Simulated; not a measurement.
# A thicker film of LiF (110) from five thinner ones

In a field along its normal an insulating film takes a dipole p. Written as a length, p/(ε₀AE), it should grow by 1 − 1/ε for each ångström added.

**Method.** Plane waves with PAW datasets (the program's set soft_2), PBEsol; rocksalt films relaxed at a bulk in-plane lattice constant near the measured one, then held in weak fields of both signs with a dipole correction (A is the cell's area, E the outer field).

```tsv
run	distance between the outer atoms (Å)	p/(ε₀AE) (Å)
5 units	5.569	4.065
6 units	6.988	4.790
8 units	9.813	6.262
9 units	11.225	6.998
12 units	15.465	9.202
16 units	21.118	?
```

**Question.** What value belongs in the row marked “?”, and how far can the other rows tell?

A least-squares line through the 5 rows shown has slope 0.5196 and intercept 1.1651; no row lies more than 0.006 Å off it. That slope means ε = 1/(1 − 0.5196) = 2.08. At 21.118 it gives 0.5196 × 21.118 + 1.1651 = 12.138 Å, beyond the rows fitted. Rounding and scatter of the rows alone allow about ±0.014 Å there.

The run itself gives 12.141 Å: a miss of +0.003 Å, or 0.0 % of the value. The length is met to within 1 %, though ε is more sensitive than the length: the two thickest films give ε = 2.08.

Caveats: This is the electronic response alone. A unit is one step of the cut along the normal (a plane, a pair of planes or a cell), and the layers relax along it, away from their bulk spacing where the functional's lattice constant differs from the one held.

Wall times in the study that this comes from, which may hold more runs than are used here (PBEsol, LiF, k-mesh 10×6×1, cutoff 420 eV), all on 4 threads of Arm Neoverse V1, shared host:

| run | atoms | runs | wall time |
| --- | --- | --- | --- |
| relaxation of atoms | 10 | 3 | 17 to 22 s each |
| SCF | 10 | 3 | 7.4 to 8.1 s each |
| relaxation of atoms | 12 | 1 | 37 s |
| SCF | 12 | 3 | 10 to 11 s each |
| relaxation of atoms | 16 | 3 | 36 to 51 s each |
| SCF | 16 | 3 | 15 to 17 s each |
| relaxation of atoms | 18 | 1 | 65 s |
| SCF | 18 | 3 | 19 to 22 s each |
| relaxation of atoms | 24 | 3 | 78 s to 1.9 min each |
| SCF | 24 | 3 | 34 to 39 s each |
| relaxation of atoms | 32 | 1 | 3.5 min |
| SCF and DOS | 32 | 1 | 67 s |
| SCF | 32 | 2 | 75 s each |

[Logs are printed without paths, hosts, clocks, repeated set-up lines and the standing remarks that a program may print on its own settings, such as how far it seeks lower states.]
